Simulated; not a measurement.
Records of electronic-structure calculations.

### BaVSiH, from a guessed structure to a relaxed one

It takes space group P3m1 (No. 156, trigonal). Conventional cell: a = 4.351 Å, b = 4.351 Å, c = 5.202 Å, α = 90.00°, β = 90.00°, γ = 120.00°. Ba has 3 H at 2.61 Å nearest. Nearest to V lie 1 H at 1.77 Å and 3 Si at 2.52 Å. Si has 3 V at 2.52 Å nearest. Nearest to H lie 1 V at 1.77 Å and 3 Ba at 2.61 Å. Farther neighbours are not listed.

```xyz
4
Lattice="4.3511 0.0000 0.0000 -2.1756 3.7682 0.0000 0.0000 0.0000 5.2019" Properties=species:S:1:pos:R:3 pbc="T T T"
Ba    0.0000    0.0000   -0.0159
V     2.1756    1.2561    2.7208
Si    0.0000    2.5121    2.5052
H     2.1756    1.2561    4.4880
```

- method: DFT, PBE, plane-wave PAW, files of the set soft_1, scalar-relativistic, ferromagnetic start, cell and ions relaxed at zero pressure; PAW set soft_1 (and 1 further level or step)
- program: unnamed code
- settings of one run: cutoff 420 eV, 7×7×6 k-mesh, Fermi-Dirac occupations, smearing width 0.05 eV, collinear spin, PAW set soft 1, starting moments 0 2 0 0 μB
- cost: 2 runs, 48 s in all on 4 threads of Arm Neoverse V1, shared host (the runs of this entry)
- notes: The run is spin-polarised, with a total moment of 2.00 μB a cell (absolute 2.62). Bands cross the Fermi level, so it is a metal or semimetal at this level. Spin-orbit coupling is left out, which can matter for elements this heavy.
- space group, relaxed: P3m1
- conventional cell: a = 4.351, b = 4.351, c = 5.202 Å; α = 90.0°, β = 90.0°, γ = 120.0°
- volume per atom: 21.32 Å³ (guess 19.31)
- total moment: 2.00 μB in the cell of 4 atoms

BaVSiH relaxes to P3m1 with a = 4.351, b = 4.351 and c = 5.202 Å. The guessed volume was 9 % too small.

[Logs are printed without paths, hosts, clocks, repeated set-up lines and the standing remarks that a program may print on its own settings, such as how far it seeks lower states.]

[Hosts, paths, dates, database ids (printed as entryN), source tags and the programs' standing remarks are cut or masked in the printed files.]
